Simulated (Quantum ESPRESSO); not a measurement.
# Simulated XPS, UPS and emission spectra of CsPbCl3, part 2 of 19

What would valence photoemission of CsPbCl3 look like, and what sets its shape?

Quantum ESPRESSO 7.5; DFT, PBE, plane waves, ultrasoft GBRV pseudopotentials, scalar-relativistic (the session's first sound run).

So far. Step 2 (The base run: self-consistent run): At this level the gap is 1.94 eV on the k-mesh of the self-consistent run, which can miss the band edges.

### Step 3. The base run: levels for the DOS

The levels for the density of states are solved on the fixed potential, without another SCF cycle.

The input, nscf.in:

```
&control
  calculation = 'nscf'
  prefix = 'pes'
  outdir = './tmp'
  pseudo_dir = './pp'
  verbosity = 'high'
/
&system
  ibrav = 0
  nat = 5
  ntyp = 3
  ecutwfc = 40.0
  ecutrho = 200.0
  occupations = 'smearing'
  nbnd = 36
  smearing = 'fd'
  degauss = 0.00147
/
&electrons
  conv_thr = 3e-08
  mixing_beta = 0.5
  electron_maxstep = 120
  diago_full_acc = .true.
/
ATOMIC_SPECIES
Pb 207.2000 pb_pbe_v1.uspp.F.UPF
Cs 132.9055 cs_pbe_v1.uspp.F.UPF
Cl 35.4500 cl_pbe_v1.4.uspp.F.UPF
CELL_PARAMETERS angstrom
 5.605000000 0.000000000 0.000000000
 0.000000000 5.605000000 0.000000000
 0.000000000 0.000000000 5.605000000
ATOMIC_POSITIONS crystal
Pb 0.500000000 0.500000000 0.500000000
Cs 0.000000000 0.000000000 0.000000000
Cl 0.500000000 0.000000000 0.500000000
Cl 0.000000000 0.500000000 0.500000000
Cl 0.500000000 0.500000000 0.000000000
K_POINTS automatic
8 8 8 0 0 0
```

Run with:

```sh
$ OMP_NUM_THREADS=1 mpirun -n 4 pw.x -nk 4 -in nscf.in > nscf.out
```

The log of the run:

```text
[banner, memory and clock lines left out]
Program PWSCF v.7.5 starts

          URL

     Atomic positions and unit cell read from directory:
     ./tmp/pes.save/

     Message from routine setup:
     using ibrav=0 with symmetry is DISCOURAGED, use correct ibrav instead

     G-vector sticks info

     bravais-lattice index     =            0
     lattice parameter (alat)  =      10.5919  a.u.
     unit-cell volume          =    1188.2928 (a.u.)^3
     number of atoms/cell      =            5
     number of atomic types    =            3
     number of electrons       =        44.00
     number of Kohn-Sham states=           36
     kinetic-energy cutoff     =      40.0000  Ry
     charge density cutoff     =     200.0000  Ry
     Exchange-correlation=  SLA  PW   PBX  PBC
                           (   1   4   3   4   0   0   0)

     celldm(1)=  10.591915  celldm(2)=   0.000000  celldm(3)=   0.000000
     celldm(4)=   0.000000  celldm(5)=   0.000000  celldm(6)=   0.000000

     crystal axes: (cart. coord. in units of alat)
               a(1) = (   1.000000   0.000000   0.000000 )
               a(2) = (   0.000000   1.000000   0.000000 )
               a(3) = (   0.000000   0.000000   1.000000 )

     reciprocal axes: (cart. coord. in units 2 pi/alat)
               b(1) = (  1.000000  0.000000  0.000000 )
               b(2) = (  0.000000  1.000000  0.000000 )
               b(3) = (  0.000000  0.000000  1.000000 )

     PseudoPot. # 1 for Pb read from file:
     ./pp/pb_pbe_v1.uspp.F.UPF
     Pseudo is Ultrasoft + core correction, Zval = 14.0
     Generated by new atomic code, or converted to UPF format
     Using radial grid of  899 points,  6 beta functions with:
                l(1) =   0
                l(2) =   0
                l(3) =   1
                l(4) =   1
                l(5) =   2
                l(6) =   2
     Q(r) pseudized with  6 coefficients,  rinner =    1.000   1.000   1.000
                                                       1.000   1.000

     PseudoPot. # 2 for Cs read from file:
     ./pp/cs_pbe_v1.uspp.F.UPF
     Pseudo is Ultrasoft + core correction, Zval =  9.0
     Generated by new atomic code, or converted to UPF format
     Using radial grid of  905 points,  6 beta functions with:
                l(1) =   0
                l(2) =   0
                l(3) =   1
                l(4) =   1
                l(5) =   2
                l(6) =   2
     Q(r) pseudized with  6 coefficients,  rinner =    1.500   1.500   1.500
                                                       1.500   1.500

     PseudoPot. # 3 for Cl read from file:
     ./pp/cl_pbe_v1.4.uspp.F.UPF
     Pseudo is Ultrasoft + core correction, Zval =  7.0
     Generated by new atomic code, or converted to UPF format
     Using radial grid of  909 points,  6 beta functions with:
                l(1) =   0
                l(2) =   0
                l(3) =   1
                l(4) =   1
                l(5) =   2
                l(6) =   2
     Q(r) pseudized with  8 coefficients,  rinner =    1.300   1.300   1.300
                                                       1.300   1.300

     atomic species   valence    mass     pseudopotential
     Pb               14.00   207.20000     Pb( 1.00)
     Cs                9.00   132.90550     Cs( 1.00)
     Cl                7.00    35.45000     Cl( 1.00)

     48 Sym. Ops., with inversion, found

                                    s                        frac. trans.

      isym =  1     identity

 cryst.   s( 1) = (     1          0          0      )
                  (     0          1          0      )
                  (     0          0          1      )

 cart.    s( 1) = (  1.0000000  0.0000000  0.0000000 )
                  (  0.0000000  1.0000000  0.0000000 )
                  (  0.0000000  0.0000000  1.0000000 )

      isym =  2     180 deg rotation - cart. axis [0,0,1]

 cryst.   s( 2) = (    -1          0          0      )
                  (     0         -1          0      )
                  (     0          0          1      )

 cart.    s( 2) = ( -1.0000000  0.0000000  0.0000000 )
                  (  0.0000000 -1.0000000  0.0000000 )
                  (  0.0000000  0.0000000  1.0000000 )

      isym =  3     180 deg rotation - cart. axis [0,1,0]

 cryst.   s( 3) = (    -1          0          0      )
                  (     0          1          0      )
                  (     0          0         -1      )

 cart.    s( 3) = ( -1.0000000  0.0000000  0.0000000 )
                  (  0.0000000  1.0000000  0.0000000 )
                  (  0.0000000  0.0000000 -1.0000000 )

      isym =  4     180 deg rotation - cart. axis [1,0,0]

 cryst.   s( 4) = (     1          0          0      )
                  (     0         -1          0      )
                  (     0          0         -1      )

 cart.    s( 4) = (  1.0000000  0.0000000  0.0000000 )
                  (  0.0000000 -1.0000000  0.0000000 )
                  (  0.0000000  0.0000000 -1.0000000 )

      isym =  5     180 deg rotation - cart. axis [1,1,0]

 cryst.   s( 5) = (     0          1          0      )
[...]
cart.    s( 5) = (  0.0000000  1.0000000  0.0000000 )
[...]
isym =  6     180 deg rotation - cart. axis [1,-1,0]

 cryst.   s( 6) = (     0         -1          0      )
[...]
cart.    s( 6) = (  0.0000000 -1.0000000  0.0000000 )
[...]
isym =  7      90 deg rotation - cart. axis [0,0,-1]

 cryst.   s( 7) = (     0         -1          0      )
[...]
cart.    s( 7) = (  0.0000000  1.0000000  0.0000000 )
[...]
isym =  8      90 deg rotation - cart. axis [0,0,1]

 cryst.   s( 8) = (     0          1          0      )
[...]
cart.    s( 8) = (  0.0000000 -1.0000000  0.0000000 )
[...]
isym =  9     180 deg rotation - cart. axis [1,0,1]

 cryst.   s( 9) = (     0          0          1      )
[...]
cart.    s( 9) = (  0.0000000  0.0000000  1.0000000 )
[...]
isym = 10     180 deg rotation - cart. axis [-1,0,1]

 cryst.   s(10) = (     0          0         -1      )
[...]
cart.    s(10) = (  0.0000000  0.0000000 -1.0000000 )
[...]
isym = 11      90 deg rotation - cart. axis [0,1,0]

 cryst.   s(11) = (     0          0         -1      )
[...]
cart.    s(11) = (  0.0000000  0.0000000  1.0000000 )
[...]
isym = 12      90 deg rotation - cart. axis [0,-1,0]

 cryst.   s(12) = (     0          0          1      )
[...]
The potential is recalculated from file :
     ./tmp/pes.save/charge-density

     negative rho (up, down):  5.943E-02 0.000E+00
     Starting wfcs are   34 randomized atomic wfcs +    2 random wfcs

     Band Structure Calculation
     Davidson diagonalization with overlap

     Computing kpt #:     1  of     9 on this pool

     Computing kpt #:     2  of     9 on this pool

     Computing kpt #:     3  of     9 on this pool

     Computing kpt #:     4  of     9 on this pool

     Computing kpt #:     5  of     9 on this pool
     c_bands:  1 eigenvalues not converged

     Computing kpt #:     6  of     9 on this pool

     Computing kpt #:     7  of     9 on this pool

     Computing kpt #:     8  of     9 on this pool
     c_bands:  1 eigenvalues not converged

     Computing kpt #:     9  of     9 on this pool
     c_bands:  1 eigenvalues not converged

     ethr =  6.82E-11,  avg # of iterations =105.4

     End of band structure calculation

          k = 0.0000 0.0000 0.0000 (  5041 PWs)   bands (ev):

   -17.1856 -12.6395 -12.6395 -12.3964 -12.3964 -12.3964 -10.9943 -10.1183
   -10.1183  -3.9874  -3.9874  -3.9874  -2.4450  -0.4965  -0.4965  -0.4965
     1.5349   1.5349   1.5349   1.6422   1.6422   1.6422   7.5264   8.4649
     8.4649   9.3752   9.3752   9.3752  10.3650  10.3650  10.3650  12.4661
    12.4661  12.4661  12.8534  14.7889

     occupation numbers
     1.0000   1.0000   1.0000   1.0000   1.0000   1.0000   1.0000   1.0000
     1.0000   1.0000   1.0000   1.0000   1.0000   1.0000   1.0000   1.0000
     1.0000   1.0000   1.0000   1.0000   1.0000   1.0000   0.0000   0.0000
     0.0000   0.0000   0.0000   0.0000   0.0000   0.0000   0.0000   0.0000
     0.0000   0.0000   0.0000   0.0000

          k = 0.0000 0.0000 0.1250 (  5057 PWs)   bands (ev):

   -17.1853 -12.6395 -12.6246 -12.3967 -12.3967 -12.3964 -10.9756 -10.1633
   -10.1180  -3.9851  -3.9842  -3.9842  -2.6715  -0.4859  -0.4859  -0.1325
     1.5177   1.5206   1.5206   1.6262   1.6262   1.6424   7.6761   8.5708
     8.5761   9.4266   9.4266   9.4276   9.9236  10.3713  10.3713  12.2280
    12.4989  12.4989  12.8530  14.1795

     occupation numbers
     1.0000   1.0000   1.0000   1.0000   1.0000   1.0000   1.0000   1.0000
     1.0000   1.0000   1.0000   1.0000   1.0000   1.0000   1.0000   1.0000
     1.0000   1.0000   1.0000   1.0000   1.0000   1.0000   0.0000   0.0000
     0.0000   0.0000   0.0000   0.0000   0.0000   0.0000   0.0000   0.0000
     0.0000   0.0000   0.0000   0.0000

          k = 0.0000 0.0000 0.2500 (  5109 PWs)   bands (ev):

[...]
12.4538  12.4538  12.8482  13.0809

     occupation numbers
[...]
0.0000   0.0000   0.0000   0.0000

          k = 0.0000 0.0000 0.3750 (  5090 PWs)   bands (ev):

[...]
11.9588  12.1425  12.1425  12.8504

     occupation numbers
[...]
0.0000   0.0000   0.0000   0.0000

          k = 0.0000 0.0000-0.5000 (  5078 PWs)   bands (ev):

[...]
11.3397  11.8331  11.8331  12.8083

     occupation numbers
[...]
0.0000   0.0000   0.0000   0.0000

          k = 0.0000 0.1250 0.1250 (  5085 PWs)   bands (ev):

[...]
12.4672  12.5795  12.8527  14.0119

     occupation numbers
[...]
0.0000   0.0000   0.0000   0.0000

          k = 0.0000 0.1250 0.2500 (  5077 PWs)   bands (ev):

[...]
12.2162  12.5956  12.8529  13.1753

     occupation numbers
[...]
0.0000   0.0000   0.0000   0.0000

          k = 0.0000 0.1250 0.3750 (  5085 PWs)   bands (ev):

[...]
11.6335  12.2714  12.3645  12.8532

     occupation numbers
[...]
0.0000   0.0000   0.0000   0.0000

          k = 0.0000 0.1250-0.5000 (  5068 PWs)   bands (ev):

[...]
occupation numbers
[...]
k = 0.0000 0.2500 0.2500 (  5077 PWs)   bands (ev):

[...]
occupation numbers
[...]
k = 0.0000 0.2500 0.3750 (  5074 PWs)   bands (ev):

[...]
occupation numbers
[...]
k = 0.0000 0.2500-0.5000 (  5066 PWs)   bands (ev):

[...]
occupation numbers
[...]
k = 0.0000 0.3750 0.3750 (  5087 PWs)   bands (ev):

[...]
occupation numbers
[...]
k = 0.0000 0.3750-0.5000 (  5104 PWs)   bands (ev):

[...]
occupation numbers
[...]
k = 0.0000-0.5000-0.5000 (  5112 PWs)   bands (ev):

[...]
occupation numbers
[...]
k = 0.1250 0.1250 0.1250 (  5086 PWs)   bands (ev):

[...]
occupation numbers
[...]
k = 0.1250 0.1250 0.2500 (  5082 PWs)   bands (ev):

[...]
k = 0.1250 0.1250 0.3750 (  5081 PWs)   bands (ev):

[...]
k = 0.1250 0.1250-0.5000 (  5090 PWs)   bands (ev):

[...]
k = 0.1250 0.2500 0.2500 (  5083 PWs)   bands (ev):

[...]
k = 0.1250 0.2500 0.3750 (  5073 PWs)   bands (ev):

[...]
k = 0.1250 0.2500-0.5000 (  5076 PWs)   bands (ev):

[...]
k = 0.1250 0.3750 0.3750 (  5069 PWs)   bands (ev):

[...]
k = 0.1250 0.3750-0.5000 (  5076 PWs)   bands (ev):

[...]
k = 0.1250-0.5000-0.5000 (  5080 PWs)   bands (ev):

[...]
k = 0.2500 0.2500 0.2500 (  5070 PWs)   bands (ev):

[...]
k = 0.2500 0.2500 0.3750 (  5063 PWs)   bands (ev):

[...]
k = 0.2500 0.2500-0.5000 (  5088 PWs)   bands (ev):

[...]
occupation numbers
[...]
k = 0.2500 0.3750 0.3750 (  5066 PWs)   bands (ev):

[...]
occupation numbers
[...]
k = 0.2500 0.3750-0.5000 (  5062 PWs)   bands (ev):

[...]
occupation numbers
[...]
k = 0.2500-0.5000-0.5000 (  5088 PWs)   bands (ev):

[...]
occupation numbers
[...]
k = 0.3750 0.3750 0.3750 (  5052 PWs)   bands (ev):

[...]
12.3587  12.3587  12.8566  12.8905

     occupation numbers
[...]
0.0000   0.0000   0.0000   0.0000

          k = 0.3750 0.3750-0.5000 (  5062 PWs)   bands (ev):

[...]
12.1873  12.4856  12.9328  12.9829

     occupation numbers
[...]
0.0000   0.0000   0.0000   0.0000

          k = 0.3750-0.5000-0.5000 (  5056 PWs)   bands (ev):

[...]
12.1669  12.4831  12.8577  13.0545

     occupation numbers
[...]
0.0000   0.0000   0.0000   0.0000

          k =-0.5000-0.5000-0.5000 (  5040 PWs)   bands (ev):

   -17.1800 -12.4617 -12.4617 -12.3995 -12.3995 -12.3995 -10.5662 -10.5662
   -10.5662  -4.8680  -4.0412  -4.0412  -4.0412   0.9696   0.9696   0.9696
     1.4231   1.4231   1.9619   1.9619   1.9619   4.1755   6.1186   6.1186
     6.1186   9.2849   9.7364   9.7364   9.7364  10.9443  10.9443  12.3532
    12.3532  12.3532  12.8584  13.1704

     occupation numbers
     1.0000   1.0000   1.0000   1.0000   1.0000   1.0000   1.0000   1.0000
     1.0000   1.0000   1.0000   1.0000   1.0000   1.0000   1.0000   1.0000
     1.0000   1.0000   1.0000   1.0000   1.0000   1.0000   0.0000   0.0000
     0.0000   0.0000   0.0000   0.0000   0.0000   0.0000   0.0000   0.0000
     0.0000   0.0000   0.0000   0.0000

     the Fermi energy is     4.8718 ev
     (compare with:     4.8718 eV, computed in scf)

     XML data file, pseudopotentials, collected wavefunctions

                                        0.00s GPU  (     925 calls)
```

It took 52 s on 4 MPI ranks of Arm Neoverse V2, shared host.

[end of part 2 of 19]

[Logs are printed without paths, hosts, clocks, repeated set-up lines and the standing remarks that a program may print on its own settings, such as how far it seeks lower states.]

[Hosts, paths, dates, database ids (printed as entryN), source tags and the programs' standing remarks are cut or masked in the printed files.]

[Maps of the electrostatic potential energy from the unnamed code leave out the sawtooth potential of an applied field or a dipole correction, so their vacuum need not be flat; work functions include it.]

[Peak lists hold at most the 14 tallest peaks of each spectrum; further lines can be left out.]
